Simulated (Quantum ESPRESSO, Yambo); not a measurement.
Related calculations, starting from InS (GaSe-type monolayer).

The cell holds 4 atoms: 2 In and 2 S. Cell: a = 3.925 Å, b = 3.925 Å, c = 19.000 Å, α = 90.0°, β = 90.0°, γ = 120.0°. Vacuum lies along c.

```
In S
1.0
     3.92485    0.00000    0.00000
    -1.96242    3.39902    0.00000
     0.00000    0.00000   19.00000
In S
2 2
Direct
  0.33333 0.66667 0.57436
  0.33333 0.66667 0.42564
  0.66667 0.33333 0.63620
  0.66667 0.33333 0.36380
```

The structure was relaxed with PBE. The runs that relaxed it are not among those shown.

Binding of the lowest exciton below the direct gap on several meshes. Program: Yambo 5.3.0.

| run | 100 / in-plane k points | binding (eV) |
| --- | --- | --- |
| 15×15×1 | 0.4444 | 0.668 |
| 9×9×1 | 1.235 | 0.759 |
| 6×6×1 | 2.778 | 0.878 |

Q: Fit the values against 100 / in-plane k points by a straight line and predict the withheld run, 12×12×1 (100 / in-plane k points = 0.6944). How good is the prediction?

Least squares: the means are x = 1.486 and y = 0.769 eV; Σ(x − x̄)(y − ȳ) = 0.2487 and Σ(x − x̄)² = 2.817, so the slope is 0.08828.

binding: 0.637 +0.0883 x eV, with an r.m.s. residual of 0.009 eV. It predicts 0.699 eV; the run gave 0.692 eV, a miss of −0.007 eV, 3 % of the range of the series. The prediction is good.

The intercept is a rough guide to the converged binding; the curve need not stay straight, and the window of bands is narrow.

Limits: not at the basis limit; no spin-orbit coupling.

Wall times in the study that this comes from, which may hold more runs than are used here (PBE, InS, 4 atoms, cutoff 80 Ry), on shared hosts:

| program | run | k-mesh | bands | hardware | wall time |
| --- | --- | --- | --- | --- | --- |
| Quantum ESPRESSO's pw.x | SCF | 9×9×1 | – | 8 MPI ranks of Arm Neoverse V2 | 37 s |
| Quantum ESPRESSO's pw.x | states at fixed density | 9×9×1 | 57 | 8 MPI ranks of Arm Neoverse V2 | 17 s |
| Quantum ESPRESSO's pw.x | states at fixed density | 12×12×1 | 57 | 8 MPI ranks of Arm Neoverse V2 | 30 s |
| Quantum ESPRESSO's pw.x | states at fixed density | 15×15×1 | 57 | 8 MPI ranks of Arm Neoverse V2 | 38 s |

Each time is that of one step. Some steps read the files of earlier runs, which need not all be listed here.

[Paths, hosts, dates, memory and timing lines, banners, echoed tables and standing remarks are left out of the program output.]

[Logs are printed without paths, hosts, clocks, repeated set-up lines and the standing remarks that a program may print on its own settings, such as how far it seeks lower states.]

[Runs of the session that timed out or met a known fault of the program may be left out.]

[Hosts, paths, dates, database ids (printed as entryN), source tags and the programs' standing remarks are cut or masked in the printed files.]

[This study's Quantum ESPRESSO runs used version 7.5.]
